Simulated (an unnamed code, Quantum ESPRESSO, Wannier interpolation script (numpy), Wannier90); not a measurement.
# free-standing triangular Os monolayer, spacing 3.069 A: intrinsic Hall effects, part 3 of 3

Aim: the intrinsic anomalous Hall and Nernst conductivities of free-standing triangular Os monolayer, spacing 3.069 A, and how far they are converged.

Quantum ESPRESSO and Wannier90; PBE, plane waves, spinors with spin–orbit coupling; Wannier interpolation.

So far. Step 10 (Sums over the zone): On the meshes from coarse to fine the spin Hall component z:xy at 200 K reads 0.233, 0.241 and 0.246 (hbar/e) e²/h. The last step changes it by about 2 %, so at the Fermi energy the sum has settled for this model.

## (11) Spin Hall conductivity by postw90

Level of this step: PBE plane-wave DFT on spinors with spin-orbit coupling, PseudoDojo norm-conserving fully relativistic potentials; Wannier interpolation, rigid bands, intrinsic parts; majority spin along the axis (Wannier90).

postw90 gives one component by its own formula, as a check of size and sign.

Input file w.win:

```
(the same file with)
berry = true
berry_task = shc
shc_method = qiao
berry_kmesh = 60 60 1
shc_alpha = 1
shc_beta = 2
shc_gamma = 3
kubo_adpt_smr = false
kubo_smr_fixed_en_width = 0.1
fermi_energy_min = -2.2204
fermi_energy_max = -0.2204
fermi_energy_step = 0.1
```

Command:

```console
$ OMP_NUM_THREADS=1 mpirun -n 2 postw90.x w > shc.out
```

The program printed:

```text
[excerpt: banners, tables of k-points and intermediate centres left out]
                                    SYSTEM
                                    ------
                              Lattice Vectors (Ang)
                    a_1     3.069000   0.000000   0.000000
                    a_2    -1.534500   2.657832   0.000000
                    a_3     0.000000   0.000000  14.000000
                   Unit Cell Volume:     114.19641  (Ang^3)
                        Reciprocal-Space Vectors (Ang^-1)
                    b_1     2.047307   1.182013  -0.000000
                    b_2     0.000000   2.364027   0.000000
                    b_3     0.000000  -0.000000   0.448799
 *----------------------------------------------------------------------------*
 |   Site       Fractional Coordinate          Cartesian Coordinate (Ang)     |
 +----------------------------------------------------------------------------+
 | os   1   0.00000   0.00000   0.50000   |    0.00000   0.00000   7.00000    |
 *----------------------------------------------------------------------------*
 *-------------------------------- POSTW90 -----------------------------------*
 |  Number of Wannier Functions               :                18             |
 |  Number of electrons per state             :                 1             |
 |  Scissor shift applied to conduction bands :             0.000             |
 |  Number of valence bands                   :       not defined             |
 |  Fermi energy     :      21 steps from   -2.220 to   -0.220 eV             |
 |  Output verbosity (1=low, 5=high)          :                 1             |
 |  Timing Level (1=low, 5=high)              :                 1             |
 |  Optimisation (0=memory, 3=speed)          :                 3             |
[... cut ...]
 +----------------------------------------------------------------------------+
 | Completeness relation is fully satisfied [Eq. (B1), PRB 56, 12847 (1997)]  |
 +----------------------------------------------------------------------------+
 |                  b_k Vectors (Ang^-1) and Weights (Ang^2)                  |
 |                  ----------------------------------------                  |
 |            No.         b_k(x)      b_k(y)      b_k(z)        w_b           |
 |            ---        --------------------------------     --------        |
 +----------------------------------------------------------------------------+
 |                           b_k Directions (Ang^-1)                          |
 |                           -----------------------                          |
 |            No.           x           y           z                         |
 |            ---        --------------------------------                     |
 +----------------------------------------------------------------------------+
 Reading restart information from file w.chk :
 written on   at 21:07:15 ... done
 Reading overlaps from w.mmn in get_AA_R
 Reading spin matrices from w.spn in get_SS_R : Created
 Reading spin matrices from w.spn in get_SHC_R : Created
 Reading overlaps from w.mmn in get_SHC_R
 Properties calculated in module  b e r r y
   * Spin Hall Conductivity
     Qiao's SHC (Phys.Rev.B 98.214402)
     Fermi energy scan
 Calculation started
 Interpolation grid: 60 60 1
 Using fixed smearing
       fixed smearing width    0.100 eV
 Output data files related to Spin Hall conductivity:
   * w-shc-fermiscan.dat
 All done: postw90 exiting
```

T = 0 K, mesh [60, 60, 1]. The spin Hall conductivity, z:xy by shift of the Fermi energy, zero at the Fermi energy typed for the model:

| shift of the Fermi energy (eV) | spin Hall conductivity, z:xy ((hbar/e) e²/h) |
| --- | --- |
| -1.000 | 2.08 |
| -0.900 | 1.32 |
| -0.800 | 0.735 |
| -0.700 | 0.565 |
| -0.600 | 0.23 |
| -0.500 | 0.246 |
| -0.400 | 0.062 |
| -0.300 | 0.044 |
| -0.200 | 0.096 |
| -0.100 | 0.163 |
| 0.000 | 0.195 |
| 0.100 | 0.286 |
| 0.200 | 0.215 |
| 0.300 | 0.246 |
| 0.400 | 0.451 |
| 0.500 | 0.718 |
| 0.600 | 1.27 |
| 0.700 | 1.22 |
| 0.800 | 0.513 |
| 0.900 | 0.867 |
| 1.000 | 0.973 |

The scan is centred on the Fermi energy typed for the model. At zero temperature and on this coarse mesh it is a rough check: at zero shift it gives 0.195 against 0.246 from the script's dense sum.

## (12) Size in conductance quanta

The log gives -220.0 S/cm for a cell 14.00 Å high. A sheet's conductance is that value times the height: -220.0 S/cm × 14.00×10⁻⁸ cm = -3.080×10⁻⁵ S. One quantum is e²/h = 3.874×10⁻⁵ S, so the sheet carries -0.795 e²/h, whatever the vacuum.

## (13) Summary of results

```
state                                                     : ferromagnetic
anomalous Hall conductivity at 200 K, σ_xy                : -0.795 e²/h
anomalous Nernst conductivity at 200 K                    : -0.43 nA/K, in doubt
spin Hall conductivity z:xy (spin:current,field) at 200 K : 0.246 (hbar/e) e²/h
Wannier functions                                         : 18, miss along the path 23 meV r.m.s. near the Fermi energy
```

In words: At 200 K the intrinsic Hall conductivity of the sheet is -0.795 e²/h. The spin Hall conductivity z:xy is 0.246 (hbar/e) e²/h. In doubt: the Nernst value (not converged in the mesh) and the spin Hall value (on the coarsest mesh the averaging over the point group removed a part that isn't small against it; on a common mesh the model from a second program gives 0.1 against 0.246 for one component). A shift of the Fermi energy by ±0.1 eV moves the largest component between -1.42 and -0.107 e²/h, so doping, disorder or another functional can change it much. The curvature on the map reaches about 43 Å². In the results only the spin Hall component with the spin along the moments is given; where spin–orbit splittings are small, it also hangs on the damping of close pairs (0.02 eV here). Only the intrinsic part is computed; wherever there are carriers, scattering adds side-jump and skew parts of either sign. The typed magnetic state was kept; it was not shown to be the lowest, and a real sample may order otherwise. The atoms were not relaxed.

[Logs and program files are shortened in this print: banners, set-up blocks, solver, clock and traceback lines can be left out without a mark of their own.]

[Logs are printed without paths, hosts, clocks, repeated set-up lines and the standing remarks that a program may print on its own settings, such as how far it seeks lower states.]

[Hosts, paths, dates, database ids (printed as entryN), source tags and the programs' standing remarks are cut or masked in the printed files.]

[Where a cell is said to come from a database of computed structures, the database is the Materials Project.]

[Lattice constants of own cells that a recipe calls measured were typed without a cited source.]

[This study's Quantum ESPRESSO runs used version 7.5.]
